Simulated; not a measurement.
# Black phosphorene monolayer in a perpendicular field, part 2 of 2

Aim: how the black phosphorene monolayer screens a field along its normal, and what the field does to its bands. A positive field points along +c.

Plane-wave DFT, PBE-D3(BJ), built-in PAW (set soft_1); PAW set soft_1.

So far. Step 2 (Relaxing the slab): The lattice constant a goes from 4.620 to 4.441 Å.

### 3. Atoms held, field 0

A sawtooth potential applies the field, turning back in the middle of the vacuum. With the dipole correction the typed value is the field outside the slab. The induced dipole is small, so the SCF threshold is tight.

The cell differs from the one that the last finished run ended in (c 35.440 → 20.123 Å).

Input file input.yaml:

```yaml
crystal:
  lattice:
    - [4.4410419067, 0.0, 0.0]
    - [0.0, 3.2956033342, 0.0]
    - [0.0, 0.0, 20.1231445859]
  atoms:
    - { symbol: P, position: [0.082538037, 0.0, 0.4472469365] }
    - { symbol: P, position: [0.4174653668, 0.5, 0.4472462026] }
    - { symbol: P, position: [0.917461963, 0.0, 0.5527530635] }
    - { symbol: P, position: [0.5825346332, 0.5, 0.5527537974] }
kpoints:
  mp_grid: { grid: [10, 14, 1] }
  band_path:
    path:
      - [0, 0, 0]
      - [0.5, 0, 0]
      - [0.5, 0.5, 0]
      - [0, 0, 0]
      - [0, 0.5, 0]
      - [0.5, 0.5, 0]
    npoints: 16
hamiltonian:
  xc: pbe
  dispersion: d3bj
  pseudopotentials: { kind: paw, paw: { folder: soft_1 } }
scf:
  occupations: { method: fermi_dirac, width: 0.02585 }
  convergence: { dr2_threshold: 1.0e-10 }
efield:
  axis: 3
  dipole_correction: true
  ramp_position: 0.97
  ramp_width: 0.06
  amplitude: 0
output:
  dos: { projected: true, e_range: [-6, 5] }
  write_potential: true
  write_density: true
  volumetric_format: npy
  elf: true
```

The run is started by

```
$ dft run input.yaml --threads 2 --pin off --max-ram 3072MiB --backend cpu --events-out ev --progress --plain --runs-dir out
```

Numbers of over 12 decimals in the logs are rounded to 6 here.

The program printed:

```text
Warning: the atoms were moved onto the symmetric positions of the space group found under crystal.symmetry.tolerance 1.0e-5 (fractional; no operation is sought that the atoms, as they stand in a round, miss by more than twice it, and no atom is moved by as much as it), and the run uses the moved positions. Before a round's move an operation carried an atom to 2.11e-5 Å from where it should land, the largest such dist [...]
[...]
Crystal: 4 atoms, lattice volume = 294.521 Å³
Basis set: ecut = 420 eV, 5791 PW (Γ)
Bands: 14, of which v1, the nominal top of the filled ones, is band 10 counted from 1 (9 counted from 0)
Symmetry: 4 space group operations
k-points: 48 of 140
[...]
SCF iter   1: F=—  HF=-3023.834468 eV  |F-HF|=—  |Δ(HF+E_count)|=         —  Δρ=2.03e-2  dr2=8.96e-1  ethr=3.10e-3  p=0.000 e·Å  D=5.54e-14 V/Å  ΔV_dip=-0.00 eV  dr2_dipole=2.57e-9  V_vac-E_F(+/−)=5.44/5.44 eV  ⟨swp⟩=11.1  Hψ=6602  notcnv=0
efield: sawtooth ramp at fractional position 0.9700 (set: `efield.ramp_position`, or a place that a band, a saddle search or an elastic batch's reference lends), width 0.0600; the density the first Hamiltonian is built on has a dipole p = 0.000 e·Å; the dipole correction subtracts the counter field D = 5.54e-14 V/Å, which shifts the + side's vacuum level by -0.00 eV against the − side's; the planar-averaged density in the ramp window peaks in size at 2.1e-7 e/Å³
[...]
SCF iter   2: F=—  HF=-3023.666030 eV  |F-HF|=—  |Δ(HF+E_count)|=   1.68e-1  Δρ=1.05e-2  dr2=2.30e-1  ethr=3.10e-3  p=-0.000 e·Å  D=-1.37e-5 V/Å  ΔV_dip=0.00 eV  dr2_dipole=1.03e-8  V_vac-E_F(+/−)=5.00/5.00 eV  ⟨swp⟩=1.1  Hψ=1063  notcnv=0
[...]
SCF iter  11: F=-3023.621274 eV  HF=-3023.621274 eV  |F-HF|=2.18e-11  |Δ(HF+E_count)|=  1.12e-10  Δρ=5.58e-8  dr2=2.71e-11  ethr=1.00e-12  p=-0.000 e·Å  D=-1.19e-7 V/Å  ΔV_dip=0.00 eV  dr2_dipole=2.16e-12  V_vac-E_F(+/−)=4.55/4.55 eV  ⟨swp⟩=2.4  Hψ=2485  notcnv=0
the search or the solves at the SCF's close seem to have found levels that the self-consistency loop had missed (the run counts 1). By its estimate they hold under 1e-12 electrons; where the run keeps them, the occupations were computed again with them
SCF 1 converged in 11 iterations: F = -3023.621274 eV  dr2 = 2.71e-11
[...]
NSCF: frozen V_eff on 81 k-points
efield: sawtooth ramp at fractional position 0.9700 (kept from the solve that this one continues, or follows in the run), width 0.0600; the density the first Hamiltonian is built on has a dipole p = -0.000 e·Å; the dipole correction subtracts the counter field D = -1.19e-7 V/Å, which shifts the + side's vacuum level by +0.00 eV against the − side's; the planar-averaged density in the ramp window peaks in size at 3.0e-8 e/Å³
WARN: The output density's exchange-correlation potential varies sharply where the density is thin. Do not read a vacuum level from v_tot or v_xc, or from such a field of the output density. On a cell that repeats whose density bears no net charge and no dipole along the vacuum's axis use v_es (v_loc + v_h of the components); under efield.dipole_correction with no amplitude use v_es + v_field, which holds any externa [...]
SCF converged after 11 iterations
Free energy (F): -3023.621274 eV
[...]
Internal energy: -3023.621274 eV  (E = F + TS)
E sigma→0 (E₀):  -3023.621274 eV
Entropy (-TS):   -0.000000 eV (-0.000 meV/atom)
Fermi energy:    -1.437473 eV
Dipole field:    D = 0.000002 V/Å  (p = 0.000002 e·Å, saw-weighted, corrected)
Work function:   Φ+ = 4.5453 eV   Φ− = 4.5453 eV
Levels:          The Fermi level and band energies are counted from a zero that moves with the ramp; work functions are not
[...]
--- Band table (eV; the first three rows and the last of 48) ---
  k-point 0: bands = [... 6 lower, -5.2860, -3.6874, -3.5920, -1.8135, -1.0830, -0.2614, 0.8880, 1.6294]
  k-point 1: bands = [... 6 lower, -5.6351, -3.9495, -3.6560, -1.8176, -1.0242, 0.2509, 1.2658, 1.3870]
  k-point 2: bands = [... 6 lower, -6.2943, -4.5419, -3.5769, -1.9033, -0.8490, 0.4947, 1.5110, 2.2910]
  k-point 47: bands = [... 6 lower, -6.6731, -6.6731, -3.1159, -3.1159, 0.5817, 0.5817, 2.4270, 2.4270]
```

Wall time 17 s (2 threads of Arm Neoverse V2, shared host); peak memory 0.55 GiB.

This step gave:

```yaml
dipole_along_the_normal: 2.46e-6 e·Å
gap_along_the_path: 0.7290 eV
smallest_direct_gap_along_the_path: 0.7305 eV
ionisation_energy_upper_face: 4.920 eV
electron_affinity_upper_face: 4.191 eV
gap_the_smaller_of_path_and_mesh: 0.7290 eV
```

Running mean over a fixed 2.5 Å (it still follows the layers) of the planar mean; the ramp of the sawtooth is left out. Table of electron's electrostatic potential energy less the Fermi level by z:

```csv
z (Å),electron's electrostatic potential energy less the Fermi level (eV)
3.0,4.55
3.5,4.55
4.0,4.55
4.5,4.54
5.0,4.54
5.5,4.54
6.0,4.50
6.5,4.34
7.0,3.66
7.5,1.25
8.0,-2.23
8.5,-4.66
9.0,-5.67
9.5,-7.16
10.0,-8.36
10.5,-7.59
11.0,-5.93
11.5,-4.96
12.0,-2.99
12.5,0.415
13.0,3.26
13.5,4.25
14.0,4.48
14.5,4.53
15.0,4.54
15.5,4.54
16.0,4.55
16.5,4.55
17.0,4.55
```

The density of states has structure finer than the step of the table below, so its rows give means over 0.2 eV, whole bins alone (the curve runs from -6 to 1.55 eV). Peaks (eV: height): -5.75: 2.37, -5.45: 3.79, -3.85: 4.07, -3.38: 4.17, -1.84: 3.68, -1.70: 4.63, 0.95: 2.92.

The density of states by energy, zero at the Fermi level of the run, which the smearing sets inside the gap; means over each step:

energy (eV), density of states (states/eV a cell) and a bar:
```
     -5.8       2.05 #################
     -5.6       2.02 #################
     -5.4       3.01 #########################
     -5.2       2.47 ####################
     -5.0       1.78 ###############
     -4.8       1.82 ###############
     -4.6       1.53 #############
     -4.4       1.59 #############
     -4.2       1.82 ###############
     -4.0       2.19 ##################
     -3.8       3.41 ############################
     -3.6       2.30 ###################
     -3.4       3.63 ##############################
     -3.2       2.35 ###################
     -3.0       1.52 #############
     -2.8       1.62 #############
     -2.6       0.49 ####
     -2.4       1.68 ##############
     -2.2       2.72 ######################
     -2.0       3.44 ############################
     -1.8       3.61 ##############################
     -1.6       3.36 ############################
     -1.4       1.68 ##############
     -1.2       1.37 ###########
     -1.0       1.09 #########
     -0.8       1.00 ########
     -0.6       0.41 ###
     -0.4       0.15 #
     -0.2       0.00 
      0.0       0.00 
      0.2       0.00 
      0.4       0.11 #
      0.6       0.38 ###
      0.8       1.27 ###########
      1.0       2.00 #################
      1.2       1.54 #############
      1.4       2.28 ###################
```

Projected DOS per atom over height of the atomic layer and energy from the Fermi level. Layers: P2 P2 from below.

Ten even steps from '_' (0.00 states/eV) to '@' (0.85 states/eV), each cell a mean:
```
++++
====
::::
____
____
____
....
----
++++
@@@@
@@@@
====
----
++++
%%%%
%%%%
++++
====
++++
****
####
++++
```
Columns: height of the atomic layer (Å) from 9.00 to 11.1; rows upwards: energy from the Fermi level (eV) from -5.96 to 1.51.

Electronic bands along the path, in eV, zero at the Fermi level of the run, which the smearing sets inside the gap:

```csv
point,band 7,band 8,band 9,band 10,band 11,band 12,band 13,band 14
Γ,-3.85,-2.25,-2.15,-0.38,0.35,1.18,2.33,3.07
halfway,-3.59,-2.35,-1.84,-0.96,1.38,1.68,1.73,2.78
X,-2.95,-2.95,-1.42,-1.42,1.71,1.71,3.09,3.09
halfway,-3.29,-3.29,-1.87,-1.87,2.47,2.47,3.26,3.26
S,-5.24,-5.24,-1.68,-1.68,2.02,2.02,3.86,3.86
halfway,-3.89,-2.99,-2.03,-1.60,1.79,1.92,2.07,4.20
Γ,-3.85,-2.25,-2.15,-0.38,0.35,1.18,2.33,3.07
halfway,-4.43,-3.35,-2.07,-0.85,0.87,1.06,2.88,3.23
Y,-3.11,-3.11,-2.40,-2.40,0.90,0.90,1.56,1.56
halfway,-4.16,-4.16,-1.80,-1.80,1.40,1.40,2.68,2.68
S,-5.24,-5.24,-1.68,-1.68,2.02,2.02,3.86,3.86
```

ELF in the ca plane at fractional y = 0.000, with atoms of P within 0.2 Å of it. It is the smooth field of the valence electrons, not physical close to the nuclei.

Values, 7 rows by 16 columns, each cell a mean:
```
0.00 0.00 0.00 0.00 0.00 0.00 0.08 0.67 0.94 0.78 0.61 0.27 0.83 0.27 0.01 0.00
0.00 0.00 0.00 0.00 0.00 0.00 0.01 0.14 0.44 0.33 0.48 0.47 0.38 0.06 0.00 0.00
0.00 0.00 0.00 0.00 0.00 0.00 0.00 0.01 0.04 0.04 0.23 0.30 0.07 0.01 0.00 0.00
0.00 0.00 0.00 0.00 0.00 0.00 0.00 0.01 0.08 0.12 0.06 0.08 0.03 0.00 0.00 0.00
0.00 0.00 0.00 0.00 0.00 0.00 0.00 0.05 0.29 0.44 0.11 0.08 0.03 0.00 0.00 0.00
0.00 0.00 0.00 0.00 0.00 0.00 0.03 0.35 0.54 0.40 0.48 0.67 0.49 0.07 0.00 0.00
0.00 0.00 0.00 0.00 0.00 0.00 0.12 0.74 0.72 0.37 0.81 0.79 0.91 0.33 0.01 0.00
```
Columns run along c (16.0 Å, from fractional 0.01 to 0.80 of the cell), rows up along a (4.4 Å). Atoms in or near the plane, at fractional coordinates: P at (0.45, 0.08), P at (0.55, 0.92).

Electrostatic potential energy in the ca plane at fractional y = 0.000, with atoms of P within 0.2 Å of it. With pseudopotentials it is smooth inside the atoms' cores, unlike the true potential.

Values in eV, 7 rows by 16 columns, each cell a mean:
```
  3   3   3   3   3   3   3   3 -10 -18 -26 -43  -4   3   3   3
  3   3   3   3   3   3   3   3   1   0 -12 -26  -1   3   3   3
  3   3   3   3   3   3   3   3   2   1  -1  -2   1   3   3   3
  3   3   3   3   3   3   3   3   1   0   1   1   2   3   3   3
  3   3   3   3   3   3   3   2  -3  -5   1   2   3   3   3   3
  3   3   3   3   3   3   3   2 -22 -32  -3  -2   3   3   3   3
  3   3   3   3   3   3   3   2 -29 -40 -17 -30   0   3   3   3
```
Columns run along c (16.0 Å, from fractional 0.01 to 0.80 of the cell; values clipped at the 3rd and 97th percentile), rows up along a (4.4 Å). Atoms in or near the plane, at fractional coordinates: P at (0.45, 0.08), P at (0.55, 0.92).

Valence density in the ca plane at fractional y = 0.000, with atoms of P within 0.2 Å of it. It is the smooth field of the valence electrons, not physical close to the nuclei.

Values in e/Å³, 7 rows by 16 columns, each cell a mean:
```
0.00 0.00 0.00 0.00 0.00 0.00 0.00 0.05 0.42 0.55 0.59 0.38 0.25 0.01 0.00 0.00
0.00 0.00 0.00 0.00 0.00 0.00 0.00 0.02 0.10 0.15 0.37 0.50 0.13 0.01 0.00 0.00
0.00 0.00 0.00 0.00 0.00 0.00 0.00 0.01 0.04 0.06 0.15 0.22 0.05 0.00 0.00 0.00
0.00 0.00 0.00 0.00 0.00 0.00 0.00 0.01 0.07 0.10 0.07 0.08 0.02 0.00 0.00 0.00
0.00 0.00 0.00 0.00 0.00 0.00 0.00 0.02 0.21 0.30 0.09 0.06 0.02 0.00 0.00 0.00
0.00 0.00 0.00 0.00 0.00 0.00 0.00 0.06 0.43 0.50 0.27 0.22 0.06 0.00 0.00 0.00
0.00 0.00 0.00 0.00 0.00 0.00 0.00 0.08 0.54 0.49 0.66 0.62 0.19 0.01 0.00 0.00
```
Columns run along c (16.0 Å, from fractional 0.01 to 0.80 of the cell), rows up along a (4.4 Å). Atoms in or near the plane, at fractional coordinates: P at (0.45, 0.08), P at (0.55, 0.92).

The gap is 0.73 eV, with the valence edge 4.92 eV and the conduction edge 4.19 eV under the upper vacuum level.

### 4. Single point, field 0.1 V/Å

input.yaml, as its differences from that of step 3:

```diff
@@ -31,7 +31,6 @@
   dipole_correction: true
-  ramp_position: 0.97
-  ramp_width: 0.06
-  amplitude: 0
+  ramp_position: 0.9389
+  ramp_width: 0.1222
+  amplitude: 0.1
 output:
-  dos: { projected: true, e_range: [-6, 5] }
   write_potential: true
@@ -39,2 +38 @@
   volumetric_format: npy
-  elf: true
```

The program printed:

```text
[...]
Crystal: 4 atoms, lattice volume = 294.521 Å³
Basis set: ecut = 420 eV, 5791 PW (Γ)
Bands: 14, of which v1, the nominal top of the filled ones, is band 10 counted from 1 (9 counted from 0)
Symmetry: 4 space group operations
k-points: 48 of 140
[...]
--- Band table (eV; the first three rows and the last of 48) ---
  k-point 0: bands = [... 6 lower, -5.2865, -3.6878, -3.5925, -1.8139, -1.0838, -0.2619, 0.8876, 1.6289]
  k-point 1: bands = [... 6 lower, -5.6356, -3.9499, -3.6565, -1.8180, -1.0250, 0.2504, 1.2654, 1.3866]
  k-point 2: bands = [... 6 lower, -6.2948, -4.5423, -3.5774, -1.9037, -0.8498, 0.4943, 1.5105, 2.2905]
  k-point 47: bands = [... 6 lower, -6.6735, -6.6735, -3.1164, -3.1164, 0.5812, 0.5812, 2.4265, 2.4265]
[key lines of the parts left out:]
SCF converged after 10 iterations
Free energy (F): -3023.623130 eV
Fermi energy:    -1.438106 eV
Dipole field:    D = 0.022797 V/Å  (p = 0.037106 e·Å, saw-weighted, corrected)
```

Elapsed: 16 s, on 2 threads; peak memory 0.53 GiB; 31 s of CPU time.

The dipole is 0.0371 e·Å, and the gap 0.729 eV.

### 5. Single point, field -0.1 V/Å

input.yaml, as its differences from that of step 4:

```diff
@@ -33,3 +33,3 @@
   ramp_width: 0.1222
-  amplitude: 0.1
+  amplitude: -0.1
 output:
```

The program printed:

```text
[...]
Crystal: 4 atoms, lattice volume = 294.521 Å³
Basis set: ecut = 420 eV, 5791 PW (Γ)
Bands: 14, of which v1, the nominal top of the filled ones, is band 10 counted from 1 (9 counted from 0)
Symmetry: 4 space group operations
k-points: 48 of 140
[...]
--- Band table (eV; the first three rows and the last of 48) ---
  k-point 0: bands = [... 6 lower, -5.2865, -3.6878, -3.5925, -1.8139, -1.0838, -0.2619, 0.8876, 1.6289]
  k-point 1: bands = [... 6 lower, -5.6356, -3.9499, -3.6565, -1.8180, -1.0250, 0.2504, 1.2654, 1.3866]
  k-point 2: bands = [... 6 lower, -6.2948, -4.5423, -3.5774, -1.9037, -0.8498, 0.4943, 1.5105, 2.2905]
  k-point 47: bands = [... 6 lower, -6.6735, -6.6735, -3.1164, -3.1164, 0.5812, 0.5812, 2.4265, 2.4265]
[key lines of the parts left out:]
SCF converged after 10 iterations
Free energy (F): -3023.623130 eV
Fermi energy:    -1.438105 eV
Dipole field:    D = -0.022798 V/Å  (p = -0.037106 e·Å, saw-weighted, corrected)
```

Wall time 16 s (2 threads); peak memory 0.53 GiB; 32 s of CPU time.

The dipole is -0.0371 e·Å, and the gap 0.729 eV.

### 6. Response, atoms held

This step: plane-wave DFT, PBE-D3(BJ), built-in PAW (set soft_1); response to a field along the normal, atoms held; PAW set soft_1.

The dipoles give the slope, and the difference of two potentials shows where the field is screened.

This step gave:

* equivalent conductor thickness p/(ε₀AE): 4.588 Å
* distance between the outer atoms: 2.123 Å

Dipole of the cell against applied field:

```csv
applied field (V/Å),dipole of the cell (e·Å)
-0.1000,-0.0371
0.0000,2.5e-6
0.1000,0.0371
```

Local field over the applied field, running mean. From the potentials at -0.1 and 0.1 V/Å; running mean over 2.5 Å. The local field over applied field by z:

```csv
z (Å),local field over applied field
4.5,0.998
5.0,0.995
5.5,0.986
6.0,0.959
6.5,0.893
7.0,0.763
7.5,0.581
8.0,0.405
8.5,0.246
9.0,0.116
9.5,0.0587
10.0,0.0591
10.5,0.0565
11.0,0.0935
11.5,0.209
12.0,0.364
12.5,0.536
13.0,0.721
13.5,0.867
14.0,0.948
14.5,0.981
15.0,0.994
15.5,0.998
16.0,0.999
```

Electrons, planar mean, per unit field. Induced electron density against z:

```csv
z (Å),induced electron density (e/Å³ per V/Å)
4.02,2.0e-6
4.47,5.7e-6
4.92,1.6e-5
5.22,3.3e-5
5.66,9.1e-5
6.11,2.4e-4
6.56,6.0e-4
7.01,0.00139
7.30,0.00229
7.75,0.00386
8.20,0.00362
8.65,2.8e-4
9.09,-7.4e-4
9.39,4.8e-4
9.84,7.0e-4
10.29,-7.0e-4
10.73,-4.8e-4
11.03,7.5e-4
11.48,-2.8e-4
11.92,-0.00362
12.37,-0.00386
12.82,-0.00229
13.12,-0.00139
13.56,-6.0e-4
14.01,-2.4e-4
14.46,-9.1e-5
14.91,-3.3e-5
15.20,-1.6e-5
15.65,-5.7e-6
16.10,-2.0e-6
```

The smaller of the gaps on the path and on the k-mesh, counted as 0 under 0.03 eV. The gap stays at 0.729 eV for applied field from -0.1 to 0.1 V/Å.

By hand: between -0.1 and 0.1 V/Å the dipole changes by 0.07421 e·Å, a slope of 0.3711 e·Å²/V. A perfect conductor of thickness t has p = ε₀AEt, so t = 180.95 × 0.3711 / 14.636 = 4.59 Å (e/ε₀ = 180.95 V·Å, A in Å²).

The induced dipole is that of a conductor 4.59 Å thick.

### 7. Outcome

| Property | Result |
| --- | --- |
| gap without field | 0.729 eV |
| ionisation energy, upper face | 4.92 eV |
| electron affinity, upper face | 4.19 eV |
| equivalent conductor thickness, atoms held | 4.59 Å |

What this shows: The induced dipole equals that of a perfect conductor 4.59 Å thick, while the outer atoms lie 2.12 Å apart; an out-of-plane ε follows only once a thickness t is chosen, by 1 − 1/ε = 4.59 Å / t. The gap stays within 0.01 eV of 0.73 eV over the fields run, up to 0.1 V/Å in size. Semilocal functionals give gaps that are too small, and excitons are not included.

[Logs are printed without paths, hosts, clocks, repeated set-up lines and the standing remarks that a program may print on its own settings, such as how far it seeks lower states.]

[Hosts, paths, dates, database ids (printed as entryN), source tags and the programs' standing remarks are cut or masked in the printed files.]

[Maps of the electrostatic potential energy from the program leave out the sawtooth potential of an applied field or a dipole correction, so their vacuum need not be flat; planar profiles and work functions include it.]

[The density of states shown here was stored with 400 of the rows of the run's finer table, so its peaks can read low, often by over a quarter, or be missed, and its means over a window can be off by a tenth or more.]
